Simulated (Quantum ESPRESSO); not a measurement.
# Band extrema and thermoelectric coefficients of AlGaP2 ([001] superlattice of 3 + 3 monolayers, cell built by hand)

How do electrons and holes move in AlGaP2 ([001] superlattice of 3 + 3 monolayers, cell built by hand)? Find the band edges, their curvature and the transport coefficients against doping.

Main program and level: Quantum ESPRESSO 7.5; DFT PBEsol, scalar-relativistic, plane waves, GBRV ultrasoft pseudopotentials.

The structure was built from a prototype and need not be the compound's stable phase.

**1. The starting structure**

The structure is tetragonal, space group P-4m2 (No. 115). The conventional cell has a = 3.859 Å, b = 3.859 Å, c = 16.371 Å, α = 90.00°, β = 90.00°, γ = 90.00°. Ga has 4 P at 2.36 Å nearest. Nearest to P lie 4 Ga at 2.36 Å. Nearest to Ga lie 4 P at 2.36 Å. Nearest to P lie 2 Al at 2.36 Å and 2 Ga at 2.36 Å. Nearest to Al lie 4 P at 2.36 Å. Nearest to P lie 4 Al at 2.36 Å. Farther neighbours are not listed.

**2. A first look on a coarse mesh**

A coarse mesh with broad smearing shows cheaply whether there is a gap and how far the cell is from rest. The later settings follow from it.

probe.in reads:

```
&control
   calculation = 'scf'
   prefix = 'x'
   outdir = './tmp'
   pseudo_dir = './pseudo'
   tprnfor = .true.
   tstress = .true.
   verbosity = 'high'
/
&system
   ibrav = 0
   nat = 12
   ntyp = 3
   ecutwfc = 45.0
   ecutrho = 270.0
   occupations = 'smearing'
   smearing = 'gaussian'
   degauss = 0.01
/
&electrons
   conv_thr = 1.0d-07
   mixing_beta = 0.7
   electron_maxstep = 100
/
ATOMIC_SPECIES
 Ga     69.7230  Ga.upf
 P      30.9738  P.upf
 Al     26.9815  Al.upf
CELL_PARAMETERS angstrom
     3.858682000    0.000000000    0.000000000
     0.000000000    3.858682000    0.000000000
     0.000000000    0.000000000   16.371000000
ATOMIC_POSITIONS crystal
 Ga     0.000000000   0.000000000   0.833333000
 P      0.000000000   0.500000000   0.916667000
 Ga     0.500000000   0.500000000   0.000000000
 P      0.500000000   0.000000000   0.083333000
 Ga     0.000000000   0.000000000   0.166667000
 P      0.000000000   0.500000000   0.250000000
 Al     0.500000000   0.500000000   0.333333000
 P      0.500000000   0.000000000   0.416667000
 Al     0.000000000   0.000000000   0.500000000
 P      0.000000000   0.500000000   0.583333000
 Al     0.500000000   0.500000000   0.666667000
 P      0.500000000   0.000000000   0.750000000
K_POINTS automatic
 6 6 1 0 0 0
```

On the command line:

```sh
> OMP_NUM_THREADS=1 mpirun -n 4 pw.x -nk 4 -in probe.in > probe.out
```

The log of the run:

```text
Program PWSCF v.7.5

     This program is part of the open-source Quantum ESPRESSO suite
     for quantum simulation of materials; please cite
         "P. Giannozzi et al., J. Phys.:Condens. Matter 21 395502 (2009);
         "P. Giannozzi et al., J. Phys.:Condens. Matter 29 465901 (2017);
         "P. Giannozzi et al., J. Chem. Phys. 152 154105 (2020);
     in publications or presentations arising from this work. More details at

     Message from routine setup:
     using ibrav=0 with symmetry is DISCOURAGED, use correct ibrav instead

     G-vector sticks info
     --------------------
     sticks:   dense  smooth     PW     G-vecs:    dense   smooth      PW
     Sum        1137     761    225               123073    67069   10881

     Using Slab Decomposition

     bravais-lattice index     =            0
     lattice parameter (alat)  =       7.2919  a.u.
     unit-cell volume          =    1644.9390 (a.u.)^3
     number of atoms/cell      =           12
     number of atomic types    =            3
     number of electrons       =        96.00
     number of Kohn-Sham states=           58
     kinetic-energy cutoff     =      45.0000  Ry
     charge density cutoff     =     270.0000  Ry
     scf convergence threshold =      1.0E-07
     mixing beta               =       0.7000
     number of iterations used =            8  plain     mixing
     Exchange-correlation= SLA  PW   PSX  PSC
                           (   1   4  10   8   0   0   0)

     celldm(1)=   7.291852  celldm(2)=   0.000000  celldm(3)=   0.000000
     celldm(4)=   0.000000  celldm(5)=   0.000000  celldm(6)=   0.000000

     crystal axes: (cart. coord. in units of alat)
               a(1) = (   1.000000   0.000000   0.000000 )
               a(2) = (   0.000000   1.000000   0.000000 )
               a(3) = (   0.000000   0.000000   4.242640 )

     reciprocal axes: (cart. coord. in units 2 pi/alat)
               b(1) = (  1.000000  0.000000  0.000000 )
               b(2) = (  0.000000  1.000000  0.000000 )
               b(3) = (  0.000000  0.000000  0.235702 )

     PseudoPot. # 1 for Ga read from file:
     ./pseudo/Ga.upf
     Pseudo is Ultrasoft + core correction, Zval = 19.0
     Using radial grid of  871 points,  6 beta functions with:
                l(1) =   0
                l(2) =   0
                l(3) =   1
                l(4) =   1
                l(5) =   2
                l(6) =   2
     Q(r) pseudized with  8 coefficients,  rinner =    1.250   1.250   1.250
                                                       1.250   1.250

     PseudoPot. # 2 for P  read from file:
     ./pseudo/P.upf
     Pseudo is Ultrasoft + core correction, Zval =  5.0
     Using radial grid of  903 points,  6 beta functions with:
                l(1) =   0
                l(2) =   0
                l(3) =   1
                l(4) =   1
                l(5) =   2
                l(6) =   2
     Q(r) pseudized with  8 coefficients,  rinner =    1.300   1.300   1.300
                                                       1.300   1.300

     PseudoPot. # 3 for Al read from file:
     ./pseudo/Al.upf
     Pseudo is Ultrasoft + core correction, Zval =  3.0
     Using radial grid of  893 points,  3 beta functions with:
                l(1) =   0
                l(2) =   1
                l(3) =   2
     Q(r) pseudized with  8 coefficients,  rinner =    0.900   0.900   0.900
                                                       0.900   0.900

     atomic species   valence    mass     pseudopotential
     Ga               19.00    69.72300     Ga( 1.00)
     P                 5.00    30.97380     P ( 1.00)
     Al                3.00    26.98150     Al( 1.00)

      8 Sym. Ops. (no inversion) found

                                    s                        frac. trans.

      isym =  1     identity

 cryst.   s( 1) = (     1          0          0      )
                  (     0          1          0      )
                  (     0          0          1      )

 cart.    s( 1) = (  1.0000000  0.0000000  0.0000000 )
                  (  0.0000000  1.0000000  0.0000000 )
                  (  0.0000000  0.0000000  1.0000000 )

      isym =  2     180 deg rotation - cart. axis [0,0,1]

 cryst.   s( 2) = (    -1          0          0      )
                  (     0         -1          0      )
                  (     0          0          1      )

 cart.    s( 2) = ( -1.0000000  0.0000000  0.0000000 )
                  (  0.0000000 -1.0000000  0.0000000 )
                  (  0.0000000  0.0000000  1.0000000 )

      isym =  3     180 deg rotation - cart. axis [1,1,0]

 cryst.   s( 3) = (     0          1          0      )
                  (     1          0          0      )
                  (     0          0         -1      )

 cart.    s( 3) = (  0.0000000  1.0000000  0.0000000 )
                  (  1.0000000  0.0000000  0.0000000 )
                  (  0.0000000  0.0000000 -1.0000000 )

      isym =  4     180 deg rotation - cart. axis [1,-1,0]

 cryst.   s( 4) = (     0         -1          0      )
                  (    -1          0          0      )
                  (     0          0         -1      )

 cart.    s( 4) = (  0.0000000 -1.0000000  0.0000000 )
                  ( -1.0000000  0.0000000  0.0000000 )
                  (  0.0000000  0.0000000 -1.0000000 )

      isym =  5     inv. 180 deg rotation - cart. axis [0,1,0]

 cryst.   s( 5) = (     1          0          0      )
[...]
cart.    s( 5) = (  1.0000000  0.0000000  0.0000000 )
[...]
isym =  6     inv. 180 deg rotation - cart. axis [1,0,0]

 cryst.   s( 6) = (    -1          0          0      )
[...]
cart.    s( 6) = ( -1.0000000  0.0000000  0.0000000 )
[...]
isym =  7     inv.  90 deg rotation - cart. axis [0,0,-1]

 cryst.   s( 7) = (     0          1          0      )
                  (    -1          0          0      )
                  (     0          0         -1      )

 cart.    s( 7) = (  0.0000000 -1.0000000  0.0000000 )
                  (  1.0000000  0.0000000  0.0000000 )
                  (  0.0000000  0.0000000 -1.0000000 )

      isym =  8     inv.  90 deg rotation - cart. axis [0,0,1]

 cryst.   s( 8) = (     0         -1          0      )
                  (     1          0          0      )
                  (     0          0         -1      )

 cart.    s( 8) = (  0.0000000  1.0000000  0.0000000 )
                  ( -1.0000000  0.0000000  0.0000000 )
                  (  0.0000000  0.0000000 -1.0000000 )

   Cartesian axes

[...]
-87.3212  -8.0715  -8.0466  -7.9942  -7.9809  -7.9653  -7.9579  -7.9550
[...]
10.3468  10.4601

     occupation numbers
[...]
0.0000   0.0000

          k = 0.0000 0.3333 0.0000 (  8386 PWs)   bands (ev):

[...]
11.0781  11.0851

     occupation numbers
[...]
0.0000   0.0000

          k = 0.0000-0.5000 0.0000 (  8380 PWs)   bands (ev):

[...]
10.9986  11.0915

     occupation numbers
[...]
0.0000   0.0000

          k = 0.1667 0.1667 0.0000 (  8339 PWs)   bands (ev):

[...]
10.7595  10.8337

     occupation numbers
[...]
0.0000   0.0000

          k = 0.1667 0.3333 0.0000 (  8381 PWs)   bands (ev):

[...]
10.8190  10.9499

     occupation numbers
[...]
0.0000   0.0000

          k = 0.1667-0.5000 0.0000 (  8428 PWs)   bands (ev):

[...]
10.9432  11.1114

     occupation numbers
[...]
0.0000   0.0000

          k = 0.3333 0.3333 0.0000 (  8339 PWs)   bands (ev):

[...]
10.7536  10.7551

     occupation numbers
[...]
0.0000   0.0000

          k = 0.3333-0.5000 0.0000 (  8396 PWs)   bands (ev):

[...]
11.0736  11.1341

     occupation numbers
[...]
0.0000   0.0000

          k =-0.5000-0.5000 0.0000 (  8392 PWs)   bands (ev):

[...]
7.7230   7.7230   8.1534   8.4664   9.4165   9.4165   9.7570   9.7570
     9.8578  10.0795

     occupation numbers
     1.0000   1.0000   1.0000   1.0000   1.0000   1.0000   1.0000   1.0000
     1.0000   1.0000   1.0000   1.0000   1.0000   1.0000   1.0000   1.0000
     1.0000   1.0000   1.0000   1.0000   1.0000   1.0000   1.0000   1.0000
     1.0000   1.0000   1.0000   1.0000   1.0000   1.0000   1.0000   1.0000
     1.0000   1.0000   1.0000   1.0000   1.0000   1.0000   1.0000   1.0000
     1.0000   1.0000   1.0000   1.0000   1.0000   1.0000   1.0000   1.0000
     0.0000   0.0000   0.0000   0.0000   0.0000   0.0000   0.0000   0.0000
     0.0000   0.0000

     the Fermi energy is     6.9601 ev

!    total energy              =   -1358.27243510 Ry
     estimated scf accuracy    <       0.00000003 Ry
     smearing contrib. (-TS)   =      -0.00000000 Ry
     internal energy E=F+TS    =   -1358.27243510 Ry

     The total energy is F=E-TS. E is the sum of the following terms:
     one-electron contribution =   -1961.64920176 Ry
     hartree contribution      =    1014.23619001 Ry
     xc contribution           =    -192.12741244 Ry
     ewald contribution        =    -218.73201092 Ry

     convergence has been achieved in  20 iterations

     Forces acting on atoms (cartesian axes, Ry/au):

     atom    1 type  1   force =     0.00000000    0.00000000    0.00123446
     atom    2 type  2   force =     0.00000000    0.00000000    0.00042708
     atom    3 type  1   force =     0.00000000    0.00000000    0.00000000
     atom    4 type  2   force =     0.00000000    0.00000000   -0.00042708
     atom    5 type  1   force =     0.00000000    0.00000000   -0.00123446
     atom    6 type  2   force =     0.00000000    0.00000000   -0.00103167
     atom    7 type  3   force =     0.00000000    0.00000000   -0.00152803
     atom    8 type  2   force =     0.00000000    0.00000000   -0.00040067
     atom    9 type  3   force =     0.00000000    0.00000000    0.00000000
     atom   10 type  2   force =     0.00000000    0.00000000    0.00040067
     atom   11 type  3   force =     0.00000000    0.00000000    0.00152803
     atom   12 type  2   force =     0.00000000    0.00000000    0.00103167
     The non-local contrib.  to forces
     atom    1 type  1   force =     0.00000000    0.00000000   -0.02861838
     atom    2 type  2   force =     0.00000000    0.00000000    0.00021297
     atom    3 type  1   force =     0.00000000    0.00000000    0.00000000
     atom    4 type  2   force =     0.00000000    0.00000000   -0.00021297
[...]
The ionic contribution  to forces
[...]
The local contribution  to forces
[...]
The core correction contribution to forces
[...]
The Hubbard contrib.    to forces
[...]
The SCF correction term to forces
[...]
atom    5 type  1   force =     0.00000000   -0.00000000    0.00056026
     atom    6 type  2   force =     0.00000000    0.00000000    0.00005448
     atom    7 type  3   force =    -0.00000000    0.00000000    0.00008626
     atom    8 type  2   force =    -0.00000000    0.00000000    0.00018863
     atom    9 type  3   force =    -0.00000000    0.00000000   -0.00000000
     atom   10 type  2   force =    -0.00000000   -0.00000000   -0.00018863
     atom   11 type  3   force =    -0.00000000   -0.00000000   -0.00008626
     atom   12 type  2   force =    -0.00000000   -0.00000000   -0.00005448

     Total force =     0.003245     Total SCF correction =     0.000849
     SCF correction compared to forces is large: reduce conv_thr to get better values

     Computing stress (Cartesian axis) and pressure

          total   stress  (Ry/bohr**3)                   (kbar)     P=       -2.98
  -0.00001656   0.00000000   0.00000000           -2.44        0.00        0.00
   0.00000000  -0.00001656   0.00000000            0.00       -2.44        0.00
   0.00000000   0.00000000  -0.00002772            0.00        0.00       -4.08

     kinetic stress (kbar)   6163.39      0.00      0.00
                                0.00   6163.39      0.00
                                0.00      0.00   6159.96

     local   stress (kbar) -75065.62      0.00     -0.00
                                0.00 -75065.62     -0.00
                               -0.00     -0.00  61013.35

     nonloc. stress (kbar)   4290.11     -0.00      0.00
                               -0.00   4290.11      0.00
                                0.00      0.00   4288.41

     hartree stress (kbar)  52820.48     -0.00      0.00
                               -0.00  52820.48      0.00
                                0.00      0.00 -14938.94

     exc-cor stress (kbar)   -322.16      0.00     -0.00
                                0.00   -322.16      0.00
                               -0.00      0.00   -322.18

     corecor stress (kbar)  -4140.38     -0.00     -0.00
                               -0.00  -4140.38      0.00
                               -0.00      0.00  -4140.26

     ewald   stress (kbar)  16251.73      0.00      0.00
                                0.00  16251.73      0.00
                                0.00      0.00 -52064.43

     hubbard stress (kbar)      0.00      0.00      0.00
                                0.00      0.00      0.00
                                0.00      0.00      0.00

     DFT-D   stress (kbar)      0.00      0.00      0.00
[...]
XDM     stress (kbar)      0.00      0.00      0.00
[...]
dft-nl  stress (kbar)      0.00      0.00      0.00
                                0.00      0.00      0.00
                                0.00      0.00      0.00

     TS-vdW  stress (kbar)      0.00      0.00      0.00
                                0.00      0.00      0.00
                                0.00      0.00      0.00

     MDB     stress (kbar)      0.00      0.00      0.00
                                0.00      0.00      0.00
                                0.00      0.00      0.00

     3D-RISM stress (kbar)      0.00      0.00      0.00
                                0.00      0.00      0.00
                                0.00      0.00      0.00

     Writing all to output data dir ./tmp/x.save/ :
     XML data file, charge density, pseudopotentials, collected wavefunctions

   JOB DONE.
```

Elapsed: 3.2 min, on 4 MPI ranks of Arm Neoverse N1, shared host; peak memory 0.28 GiB.

A gap read on the k-mesh alone can miss the band edges.

This step gave:

```yaml
free_energy: -18480.2379 eV
energy_per_atom: -1540.0198 eV
volume_per_atom: 20.31 Å³
pressure: -0.2987 GPa
gap_on_the_ground_state_mesh: 1.372 eV
```

The cell starts near rest (-0.3 GPa), and the mesh shows a gap of 1.37 eV.

(Continued in part 2 of 7.)

[Launcher and loader lines and one remark on files are left out of these logs.]

[Logs are printed without paths, hosts, clocks, repeated set-up lines and the standing remarks that a program may print on its own settings, such as how far it seeks lower states.]

[Hosts, paths, dates, database ids (printed as entryN), source tags and the programs' standing remarks are cut or masked in the printed files.]
